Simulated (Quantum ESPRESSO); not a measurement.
# 1T-SnS2, 3 layers, AA stacking, stepped through the field along the normal, part 3 of 4

What law, if any, do the results for 1T-SnS2, 3 layers, AA stacking follow against the field along the normal?

Quantum ESPRESSO 7.5; plane-wave DFT, PBE, GBRV ultrasoft pseudopotentials.

So far. Step 2 (Variable-cell relaxation of the reference):  The last row is no step: it is a fresh SCF in the final cell with a new plane-wave basis, +32 meV from the row before, a sign that the cell is biased by the basis (Pulay stress).

**5. Band structure, 0 V/Å**

Bands along a path place the edges.

File m0.bands.in:

```
&control
  prefix = 'm0.bands'
  outdir = './out'
  pseudo_dir = './pseudo'
  calculation = 'bands'
  tefield = .true.
  dipfield = .true.
/
&system
  ibrav = 0
  nat = 9
  ntyp = 2
  ecutwfc = 40
  ecutrho = 200
  occupations = 'smearing'
  smearing = 'fd'
  degauss = 0.002
  edir = 3
  emaxpos = 0.97
  eopreg = 0.04
  eamp = 0.0
  nbnd = 45
/
&electrons
  conv_thr = 1e-07
  mixing_beta = 0.4
  electron_maxstep = 120
  mixing_mode = 'local-TF'
/
ATOMIC_SPECIES
  S   32.0600  s_pbe_v1.4.uspp.F.UPF
  Sn  118.7100  sn_pbe_v1.4.uspp.F.UPF
CELL_PARAMETERS angstrom
  3.64889816400000 0.00000000000000 0.00000000000000
  -1.82444908200000 3.16003850600000 0.00000000000000
  0.00000000000000 0.00000000000000 28.84550052800000
ATOMIC_POSITIONS crystal
  S   0.666666666700 0.333333333300 0.244507937000
  Sn  0.000000000000 0.000000000000 0.296142399000
  S   0.333333333300 0.666666666700 0.347692025700
  S   0.666666666700 0.333333333300 0.448455133300
  Sn  0.000000000000 0.000000000000 0.500000000000
  S   0.333333333300 0.666666666700 0.551544866700
  S   0.666666666700 0.333333333300 0.652307974300
  Sn  0.000000000000 0.000000000000 0.703857601000
  S   0.333333333300 0.666666666700 0.755492063000
K_POINTS crystal_b
4
  0.0000000000 0.0000000000 0.0000000000 10
  0.5000000000 0.0000000000 0.0000000000 10
  0.3333333333 0.3333333333 0.0000000000 10
  0.0000000000 0.0000000000 0.0000000000 1
```

Started as:

```
$ cp -r out/m0.scf.save out/m0.bands.save
$ cp out/m0.scf.xml out/m0.bands.xml
$ OMP_NUM_THREADS=1 mpirun -n 4 pw.x -nk 4 -in m0.bands.in > m0.bands.out
```

Log:

```text
[banner, memory and clock lines left out]
Program PWSCF v.7.5 starts

          URL

     Presently no symmetry can be used with electric field

     Atomic positions and unit cell read from directory:
     ./out/m0.bands.save/

     G-vector sticks info

     bravais-lattice index     =            0
     lattice parameter (alat)  =       6.8954  a.u.
     unit-cell volume          =    2244.5475 (a.u.)^3
     number of atoms/cell      =            9
     number of atomic types    =            2
     number of electrons       =        78.00
     number of Kohn-Sham states=           45
     kinetic-energy cutoff     =      40.0000  Ry
     charge density cutoff     =     200.0000  Ry
     Exchange-correlation=  SLA  PW   PBX  PBC
                           (   1   4   3   4   0   0   0)

     celldm(1)=   6.895418  celldm(2)=   0.000000  celldm(3)=   0.000000
     celldm(4)=   0.000000  celldm(5)=   0.000000  celldm(6)=   0.000000

     crystal axes: (cart. coord. in units of alat)
               a(1) = (   1.000000   0.000000   0.000000 )
               a(2) = (  -0.500000   0.866025   0.000000 )
               a(3) = (   0.000000   0.000000   7.905263 )

     reciprocal axes: (cart. coord. in units 2 pi/alat)
               b(1) = (  1.000000  0.577350 -0.000000 )
               b(2) = (  0.000000  1.154701  0.000000 )
               b(3) = (  0.000000 -0.000000  0.126498 )

     PseudoPot. # 1 for S  read from file:
     ./pseudo/s_pbe_v1.4.uspp.F.UPF
     Pseudo is Ultrasoft + core correction, Zval =  6.0
     Generated by new atomic code, or converted to UPF format
     Using radial grid of  907 points,  6 beta functions with:
                l(1) =   0
                l(2) =   0
                l(3) =   1
                l(4) =   1
                l(5) =   2
                l(6) =   2
     Q(r) pseudized with  8 coefficients,  rinner =    1.300   1.300   1.300
                                                       1.300   1.300

     PseudoPot. # 2 for Sn read from file:
     ./pseudo/sn_pbe_v1.4.uspp.F.UPF
     Pseudo is Ultrasoft + core correction, Zval = 14.0
     Generated by new atomic code, or converted to UPF format
     Using radial grid of  891 points,  6 beta functions with:
                l(1) =   0
                l(2) =   0
                l(3) =   1
                l(4) =   1
                l(5) =   2
                l(6) =   2
     Q(r) pseudized with  8 coefficients,  rinner =    1.350   1.350   1.350
                                                       1.350   1.350

     atomic species   valence    mass     pseudopotential
     S                 6.00    32.06000     S ( 1.00)
     Sn               14.00   118.71000     Sn( 1.00)

     No symmetry found

   Cartesian axes

     site n.     atom                  positions (alat units)
         1        S      tau(   1) = (   0.5000000   0.2886751   1.9328996  )
         2        Sn     tau(   2) = (   0.0000000   0.0000000   2.3410836  )
         3        S      tau(   3) = (  -0.0000000   0.5773503   2.7485970  )
         4        S      tau(   4) = (   0.5000000   0.2886751   3.5451559  )
         5        Sn     tau(   5) = (   0.0000000   0.0000000   3.9526316  )
         6        S      tau(   6) = (  -0.0000000   0.5773503   4.3601074  )
         7        S      tau(   7) = (   0.5000000   0.2886751   5.1566663  )
         8        Sn     tau(   8) = (   0.0000000   0.0000000   5.5641796  )
         9        S      tau(   9) = (  -0.0000000   0.5773503   5.9723636  )

     number of k points=    31  Fermi-Dirac smearing, width (Ry)=  0.0020
                       cart. coord. in units 2pi/alat
        k(    1) = (   0.0000000   0.0000000   0.0000000), wk =   0.0645161
        k(    2) = (   0.0500000   0.0288675   0.0000000), wk =   0.0645161
        k(    3) = (   0.1000000   0.0577350   0.0000000), wk =   0.0645161
        k(    4) = (   0.1500000   0.0866025   0.0000000), wk =   0.0645161
        k(    5) = (   0.2000000   0.1154701   0.0000000), wk =   0.0645161
        k(    6) = (   0.2500000   0.1443376   0.0000000), wk =   0.0645161
        k(    7) = (   0.3000000   0.1732051   0.0000000), wk =   0.0645161
        k(    8) = (   0.3500000   0.2020726   0.0000000), wk =   0.0645161
        k(    9) = (   0.4000000   0.2309401   0.0000000), wk =   0.0645161
        k(   10) = (   0.4500000   0.2598076   0.0000000), wk =   0.0645161
        k(   11) = (   0.5000000   0.2886751   0.0000000), wk =   0.0645161
        k(   12) = (   0.4833333   0.3175426   0.0000000), wk =   0.0645161
        k(   13) = (   0.4666667   0.3464102   0.0000000), wk =   0.0645161
        k(   14) = (   0.4500000   0.3752777   0.0000000), wk =   0.0645161
        k(   15) = (   0.4333333   0.4041452   0.0000000), wk =   0.0645161
        k(   16) = (   0.4166667   0.4330127   0.0000000), wk =   0.0645161
        k(   17) = (   0.4000000   0.4618802   0.0000000), wk =   0.0645161
        k(   18) = (   0.3833333   0.4907477   0.0000000), wk =   0.0645161
        k(   19) = (   0.3666667   0.5196152   0.0000000), wk =   0.0645161
        k(   20) = (   0.3500000   0.5484828   0.0000000), wk =   0.0645161
        k(   21) = (   0.3333333   0.5773503   0.0000000), wk =   0.0645161
        k(   22) = (   0.3000000   0.5196152   0.0000000), wk =   0.0645161
        k(   23) = (   0.2666667   0.4618802   0.0000000), wk =   0.0645161
        k(   24) = (   0.2333333   0.4041452   0.0000000), wk =   0.0645161
        k(   25) = (   0.2000000   0.3464102   0.0000000), wk =   0.0645161
        k(   26) = (   0.1666667   0.2886751   0.0000000), wk =   0.0645161
        k(   27) = (   0.1333333   0.2309401   0.0000000), wk =   0.0645161
        k(   28) = (   0.1000000   0.1732051   0.0000000), wk =   0.0645161
        k(   29) = (   0.0666667   0.1154701   0.0000000), wk =   0.0645161
        k(   30) = (   0.0333333   0.0577350   0.0000000), wk =   0.0645161
        k(   31) = (   0.0000000   0.0000000   0.0000000), wk =   0.0645161

     Dense  grid:   107237 G-vectors     FFT dimensions: (  32,  32, 250)

     Smooth grid:    76515 G-vectors     FFT dimensions: (  27,  27, 225)

     The potential is recalculated from file :
     ./out/m0.bands.save/charge-density

     negative rho (up, down):  4.424E-05 0.000E+00

     Adding external electric field

     Computed dipole along edir(3) :
        Dipole               -0.0000 Ry au,         -0.0001 Debye
        Dipole field         -0.0000 Ry au,

        Potential amp.        0.0000 Ry
        Total length         52.3297 bohr

     Starting wfcs are   51 randomized atomic wfcs

     Band Structure Calculation
     Davidson diagonalization with overlap

[...]
-10.2302 -10.2033  -9.7824  -9.7418  -9.7308  -5.5019  -5.4575  -5.4352
    -3.1115  -2.9310  -2.7691  -1.6599  -1.6071  -1.5151  -1.1126  -0.9140
    -0.8608   0.4204   0.4726   0.6297   0.6974   0.8926   0.9999   3.4483
     3.4503   3.4733   6.6002   6.7497   6.8068

          k = 0.4167 0.4330 0.0000 (  9613 PWs)   bands (ev):

   -19.5577 -19.5515 -19.5514 -19.4828 -19.4767 -19.4766 -19.4607 -19.4551
   -19.4551 -19.4119 -19.4068 -19.4067 -19.4039 -19.3978 -19.3977 -10.2232
   -10.1748 -10.1502  -9.7684  -9.7299  -9.7211  -5.5111  -5.4793  -5.4697
    -3.0252  -2.8440  -2.6809  -1.9038  -1.8135  -1.7000  -1.1514  -1.0751
    -1.0428   0.2935   0.3703   0.5770   0.6807   0.8877   1.0247   3.5355
     3.6269   3.7103   6.7293   6.9645   7.1084

          k = 0.4000 0.4619 0.0000 (  9589 PWs)   bands (ev):

   -19.5507 -19.5444 -19.5443 -19.4898 -19.4836 -19.4835 -19.4559 -19.4504
   -19.4503 -19.4162 -19.4110 -19.4109 -19.4047 -19.3986 -19.3985 -10.1566
   -10.1110 -10.0893  -9.7580  -9.7222  -9.7160  -5.5302  -5.5078  -5.5075
    -2.9224  -2.7402  -2.5753  -2.1217  -1.9975  -1.8601  -1.3141  -1.2286
    -1.2182   0.1497   0.3415   0.5371   0.6904   0.8802   1.0383   3.5750
     3.7627   3.9224   6.8217   7.0387   7.2636

          k = 0.3833 0.4907 0.0000 (  9607 PWs)   bands (ev):

   -19.5431 -19.5369 -19.5368 -19.4973 -19.4911 -19.4910 -19.4506 -19.4452
   -19.4451 -19.4207 -19.4155 -19.4154 -19.4056 -19.3995 -19.3994 -10.0832
   -10.0414 -10.0234  -9.7556  -9.7228  -9.7195  -5.5674  -5.5413  -5.5367
    -2.8061  -2.6222  -2.4545  -2.2979  -2.1444  -1.9854  -1.5565  -1.4227
    -1.3559   0.0729   0.3354   0.5038   0.7030   0.8758   1.0392   3.5781
     3.8490   4.0900   6.8863   6.9727   7.3035

          k = 0.3667 0.5196 0.0000 (  9597 PWs)   bands (ev):

   -19.5354 -19.5292 -19.5291 -19.5051 -19.4989 -19.4988 -19.4450 -19.4396
   -19.4396 -19.4254 -19.4201 -19.4201 -19.4065 -19.4004 -19.4003 -10.0059
    -9.9689  -9.9553  -9.7666  -9.7362  -9.7356  -5.6093  -5.5750  -5.5614
    -2.6826  -2.4962  -2.4231  -2.3235  -2.2461  -2.0707  -1.7842  -1.6320
    -1.5192   0.0646   0.3228   0.4941   0.6955   0.8875   1.0267   3.5618
     3.8928   4.2034   6.9068   6.9256   7.3302

          k = 0.3500 0.5485 0.0000 (  9591 PWs)   bands (ev):

   -19.5278 -19.5215 -19.5215 -19.5129 -19.5067 -19.5066 -19.4395 -19.4342
   -19.4341 -19.4300 -19.4248 -19.4247 -19.4072 -19.4010 -19.4010  -9.9282
    -9.8975  -9.8892  -9.7974  -9.7665  -9.7663  -5.6416  -5.6016  -5.5818
    -2.5694  -2.4969  -2.3757  -2.3031  -2.1940  -2.1157  -1.9687  -1.8131
    -1.6833   0.1094   0.2711   0.5295   0.6567   0.9198   1.0005   3.5432
     3.9083   4.2635   6.8846   6.9340   7.3685

          k = 0.3333 0.5774 0.0000 (  9567 PWs)   bands (ev):

   -19.5204 -19.5204 -19.5144 -19.5144 -19.5139 -19.5138 -19.4346 -19.4346
   -19.4293 -19.4293 -19.4292 -19.4292 -19.4075 -19.4013 -19.4013  -9.8549
    -9.8549  -9.8437  -9.8437  -9.8011  -9.8010  -5.6543  -5.6125  -5.5906
    -2.5174  -2.5174  -2.3181  -2.3181  -2.1272  -2.1272  -2.0483  -1.8963
    -1.7682   0.1890   0.1890   0.5937   0.5937   0.9621   0.9621   3.5352
     3.9105   4.2803   6.9076   6.9076   7.4211

          k = 0.3000 0.5196 0.0000 (  9605 PWs)   bands (ev):

   -19.5332 -19.5269 -19.5268 -19.5069 -19.5007 -19.5007 -19.4427 -19.4374
   -19.4373 -19.4288 -19.4235 -19.4234 -19.4058 -19.3998 -19.3997 -10.0494
   -10.0094  -9.9932  -9.7424  -9.7102  -9.7077  -5.5914  -5.5550  -5.5393
    -2.6561  -2.5066  -2.3913  -2.3362  -2.2058  -2.0646  -1.8209  -1.6608
    -1.5175  -0.0050   0.3421   0.4919   0.7122   0.8882   1.0373   3.5738
     3.9179   4.2427   6.7917   7.0167   7.2975

          k = 0.2667 0.4619 0.0000 (  9619 PWs)   bands (ev):

   -19.5415 -19.5353 -19.5352 -19.4957 -19.4896 -19.4895 -19.4490 -19.4436
   -19.4435 -19.4289 -19.4234 -19.4234 -19.4024 -19.3965 -19.3964 -10.3388
   -10.2851 -10.2548  -9.7073  -9.6561  -9.6352  -5.3929  -5.3657  -5.3602
    -2.7457  -2.6123  -2.4718  -2.1678  -2.0229  -1.9496  -1.4297  -1.2691
    -1.1163  -0.1519   0.2095   0.6317   0.7037   0.9777   1.0630   3.6841
     3.9561   4.1857   6.6988   6.9595   7.3892

          k = 0.2333 0.4041 0.0000 (  9601 PWs)   bands (ev):

   -19.5445 -19.5383 -19.5383 -19.4872 -19.4811 -19.4811 -19.4528 -19.4474
   -19.4473 -19.4318 -19.4261 -19.4260 -19.4017 -19.3960 -19.3959 -10.6858
   -10.6220 -10.5809  -9.7509  -9.6751  -9.6303  -5.0798  -5.0557  -5.0542
    -2.6510  -2.5489  -2.4344  -1.8653  -1.8466  -1.7954  -1.0077  -0.8515
    -0.6890  -0.1484   0.1140   0.5061   0.9249   1.0377   1.0874   3.8388
     4.0206   4.1485   6.7037   6.8594   7.2655

          k = 0.2000 0.3464 0.0000 (  9601 PWs)   bands (ev):

   -19.5421 -19.5360 -19.5359 -19.4819 -19.4758 -19.4758 -19.4539 -19.4485
   -19.4484 -19.4350 -19.4292 -19.4291 -19.4060 -19.4003 -19.4002 -11.0488
   -10.9784 -10.9302  -9.8636  -9.7643  -9.6964  -4.7061  -4.6739  -4.6659
    -2.3654  -2.2972  -2.1978  -1.7942  -1.5840  -1.5067  -0.5988  -0.4473
    -0.2700   0.0400   0.1714   0.4571   0.8911   1.1383   1.1617   4.0102
     4.0995   4.1411   6.7852   6.8465   7.1109

          k = 0.1667 0.2887 0.0000 (  9575 PWs)   bands (ev):

   -19.5354 -19.5293 -19.5293 -19.4801 -19.4742 -19.4741 -19.4525 -19.4469
   -19.4468 -19.4377 -19.4317 -19.4317 -19.4146 -19.4089 -19.4088 -11.3940
   -11.3195 -11.2671 -10.0219  -9.9032  -9.8159  -4.3687  -4.2939  -4.2489
    -1.9187  -1.9015  -1.7777  -1.6161  -1.3652  -1.1696  -0.2440  -0.0821
     0.1162   0.3404   0.3776   0.5368   0.7779   1.1301   1.2833   4.1603
     4.1912   4.1935   6.8131   6.8593   6.9780

          k = 0.1333 0.2309 0.0000 (  9559 PWs)   bands (ev):

   -19.5260 -19.5201 -19.5201 -19.4820 -19.4763 -19.4762 -19.4487 -19.4431
   -19.4430 -19.4404 -19.4342 -19.4342 -19.4244 -19.4188 -19.4187 -11.6980
   -11.6210 -11.5661 -10.1962 -10.0632  -9.9614  -4.1564  -3.9966  -3.8719
    -1.4435  -1.3667  -1.2126  -1.1655  -1.0311  -0.8210  -0.0021   0.2259
     0.4532   0.5955   0.6468   0.7277   0.7739   1.0961   1.3362   4.2434
     4.2928   4.3350   6.6324   6.7044   6.7594

          k = 0.1000 0.1732 0.0000 (  9527 PWs)   bands (ev):

   -19.5163 -19.5105 -19.5105 -19.4870 -19.4813 -19.4813 -19.4457 -19.4435
   -19.4394 -19.4393 -19.4378 -19.4377 -19.4305 -19.4248 -19.4248 -11.9456
   -11.8672 -11.8107 -10.3595 -10.2166 -10.1048  -4.0784  -3.8237  -3.5936
    -0.8741  -0.7941  -0.5629  -0.5375  -0.5065  -0.4025   0.0877   0.4505
     0.7059   0.7476   0.8612   0.9556   0.9618   1.1041   1.3358   4.3515
     4.3604   4.3647   6.2986   6.3405   6.3545

          k = 0.0667 0.1155 0.0000 (  9509 PWs)   bands (ev):

   -19.5081 -19.5025 -19.5024 -19.4934 -19.4878 -19.4878 -19.4524 -19.4462
   -19.4461 -19.4380 -19.4322 -19.4322 -19.4320 -19.4263 -19.4262 -12.1275
   -12.0483 -11.9910 -10.4906 -10.3414 -10.2233  -4.0768  -3.7511  -3.4281
    -0.3422  -0.2178   0.0410   0.0422   0.0995   0.1540   0.2807   0.5734
     0.8732   0.9362   0.9734   1.1190   1.1270   1.1921   1.3056   4.1233
     4.2888   4.4388   5.8490   5.8778   5.8811

          k = 0.0333 0.0577 0.0000 (  9471 PWs)   bands (ev):

   -19.5028 -19.4989 -19.4973 -19.4972 -19.4934 -19.4933 -19.4570 -19.4507
   -19.4506 -19.4338 -19.4322 -19.4280 -19.4279 -19.4264 -19.4263 -12.2385
   -12.1589 -12.1011 -10.5748 -10.4222 -10.3007  -4.0956  -3.7301  -3.3493
    -0.2441   0.2926   0.5236   0.5391   0.6240   0.6479   0.6717   0.7118
     1.0403   1.0841   1.1016   1.1691   1.1960   1.2534   1.2611   3.7162
     4.0672   4.4163   5.3739   5.4110   5.4266

          k = 0.0000 0.0000 0.0000 (  9451 PWs)   bands (ev):

   -19.5010 -19.5010 -19.4955 -19.4955 -19.4954 -19.4954 -19.4585 -19.4522
   -19.4522 -19.4322 -19.4322 -19.4264 -19.4264 -19.4263 -19.4263 -12.2757
   -12.1960 -12.1381 -10.6038 -10.4501 -10.3275  -4.1048  -3.7268  -3.3269
    -0.2441   0.4061   0.7774   0.7774   0.8254   0.8254   0.8557   0.8557
     1.1083   1.1457   1.1457   1.2118   1.2118   1.2479   1.2479   3.4961
     3.9320   4.3703   5.1628   5.1985   5.2106

     XML data file, pseudopotentials, collected wavefunctions

                                        0.00s GPU  (     413 calls)
```

It took 1.9 min on 4 MPI ranks of Arm Neoverse V1, shared host; peak memory 0.58 GiB; 7.7 min of CPU time.

Read from the output:

| Property | Result |
| --- | --- |
| valence top, on the run's zero | 1.356 eV |
| gap by band count | 1.488 eV |

Band numbers count within the set of bands kept for display. Electronic bands along the path, in eV, zero at the highest filled level of the SCF mesh; v1 is the highest filled band, c1 the lowest empty one:

```
  point     v4     v3     v2     v1    c1    c2    c3    c4
      Γ  -0.14  -0.14  -0.11  -0.11  2.14  2.58  3.02  3.81
halfway  -0.26  -0.17  -0.14  -0.05  2.32  2.55  2.75  4.78
      M  -0.58  -0.49  -0.34  -0.22  1.49  1.52  1.70  4.60
halfway  -0.78  -0.67  -0.47  -0.33  2.18  2.27  2.36  5.37
      K  -0.76  -0.76  -0.39  -0.39  2.18  2.56  2.93  5.55
halfway  -0.82  -0.58  -0.23  -0.07  2.81  2.84  2.84  5.46
      Γ  -0.14  -0.14  -0.11  -0.11  2.14  2.58  3.02  3.81
```

Along this path the valence top lies between Γ and M and the conduction bottom at M.

**6. SCF with pw.x, 0.05 V/Å**

File m1.scf.in:

```
&control
  prefix = 'm1.scf'
  outdir = './out'
  pseudo_dir = './pseudo'
  calculation = 'scf'
  tprnfor = .true.
  tefield = .true.
  dipfield = .true.
/
&system
  ibrav = 0
  nat = 9
  ntyp = 2
  ecutwfc = 40
  ecutrho = 200
  occupations = 'smearing'
  smearing = 'fd'
  degauss = 0.002
  edir = 3
  emaxpos = 0.97
  eopreg = 0.04
  eamp = 0.00097235
  nbnd = 45
/
&electrons
  conv_thr = 1e-09
  mixing_beta = 0.4
  electron_maxstep = 120
  mixing_mode = 'plain'
  startingpot = 'file'
/
ATOMIC_SPECIES
  S   32.0600  s_pbe_v1.4.uspp.F.UPF
  Sn  118.7100  sn_pbe_v1.4.uspp.F.UPF
CELL_PARAMETERS angstrom
  3.64889816400000 0.00000000000000 0.00000000000000
  -1.82444908200000 3.16003850600000 0.00000000000000
  0.00000000000000 0.00000000000000 28.84550052800000
ATOMIC_POSITIONS crystal
  S   0.666666666700 0.333333333300 0.244507937000
  Sn  0.000000000000 0.000000000000 0.296142399000
  S   0.333333333300 0.666666666700 0.347692025700
  S   0.666666666700 0.333333333300 0.448455133300
  Sn  0.000000000000 0.000000000000 0.500000000000
  S   0.333333333300 0.666666666700 0.551544866700
  S   0.666666666700 0.333333333300 0.652307974300
  Sn  0.000000000000 0.000000000000 0.703857601000
  S   0.333333333300 0.666666666700 0.755492063000
K_POINTS automatic
  12 12 1 0 0 0
```

Started as:

```
$ cp -r out/m0.scf.save out/m1.scf.save
$ OMP_NUM_THREADS=1 mpirun -n 4 pw.x -nk 4 -in m1.scf.in > m1.scf.out
```

Log:

```text
[banner, memory and clock lines left out]
Program PWSCF v.7.5 starts
[...]
number of electrons       =        78.00
     number of Kohn-Sham states=           45
     kinetic-energy cutoff     =      40.0000  Ry
     charge density cutoff     =     200.0000  Ry
[...]
number of k points=    74  Fermi-Dirac smearing, width (Ry)=  0.0020
[...]
Dense  grid:   107237 G-vectors     FFT dimensions: (  32,  32, 250)
[...]
The initial density is read from file :
[...]
negative rho (up, down):  4.424E-05 0.000E+00
[...]
Starting wfcs are   51 randomized atomic wfcs
[...]
negative rho (up, down):  4.423E-05 0.000E+00
[...]
estimated scf accuracy    <       0.00620778 Ry
[...]
negative rho (up, down):  4.420E-05 0.000E+00
[...]
estimated scf accuracy    <       0.04778925 Ry
[...]
negative rho (up, down):  4.418E-05 0.000E+00
[...]
estimated scf accuracy    <       0.00010468 Ry
[...]
negative rho (up, down):  4.419E-05 0.000E+00
[...]
estimated scf accuracy    <       0.00000768 Ry
[...]
negative rho (up, down):  4.421E-05 0.000E+00
[...]
estimated scf accuracy    <       0.00000201 Ry
[...]
negative rho (up, down):  4.421E-05 0.000E+00
[...]
estimated scf accuracy    <       0.00000133 Ry
[...]
negative rho (up, down):  4.422E-05 0.000E+00
[...]
estimated scf accuracy    <       0.00000014 Ry
[...]
negative rho (up, down):  4.422E-05 0.000E+00
[...]
estimated scf accuracy    <       0.00000002 Ry
[...]
negative rho (up, down):  4.423E-05 0.000E+00
[...]
estimated scf accuracy    <          1.7E-09 Ry
[...]
negative rho (up, down):  4.423E-05 0.000E+00
[...]
Computed dipole along edir(3) :
        Dipole                0.0886 Ry au,          0.2252 Debye
        Dipole field          0.0005 Ry au,
        E field amplitude [Ha a.u.]:  9.7235E-04
        Potential amp.        0.0498 Ry
        Total length         52.3297 bohr
[...]
the Fermi energy is     2.0970 ev
!    total energy              =    -622.54276290 Ry
     estimated scf accuracy    <          4.8E-10 Ry
     smearing contrib. (-TS)   =      -0.00000000 Ry
     internal energy E=F+TS    =    -622.54276290 Ry
[...]
one-electron contribution =   -3071.08019346 Ry
     hartree contribution      =    1566.24396605 Ry
     xc contribution           =    -179.92739138 Ry
     ewald contribution        =    1062.22098425 Ry
     electric field correction =      -0.00012836 Ry
     convergence has been achieved in  10 iterations
     negative rho (up, down):  4.423E-05 0.000E+00
[...]
Total force =     0.005890     Total SCF correction =     0.000101
[...]
```

Run time: 5.4 min. Hardware: 4 MPI ranks; peak memory 1.2 GiB; 22 min of CPU time.

Numbers from this step:

| Property | Result |
| --- | --- |
| free energy | -8470.1258 eV |
| Fermi energy | 2.097 eV |
| dipole along the normal | 0.04689 e·Å |
| valence top, on the run's zero | 1.378 eV |
| conduction bottom, on the run's zero | 2.829 eV |
| gap by band count | 1.451 eV |

(Part 3 of 4 ends here.)

[Logs are printed without paths, hosts, clocks, repeated set-up lines and the standing remarks that a program may print on its own settings, such as how far it seeks lower states.]

[Hosts, paths, dates, database ids (printed as entryN), source tags and the programs' standing remarks are cut or masked in the printed files.]

[Maps of the electrostatic potential energy from the unnamed code leave out the sawtooth potential of an applied field or a dipole correction, so their vacuum need not be flat; planar profiles and work functions include it.]
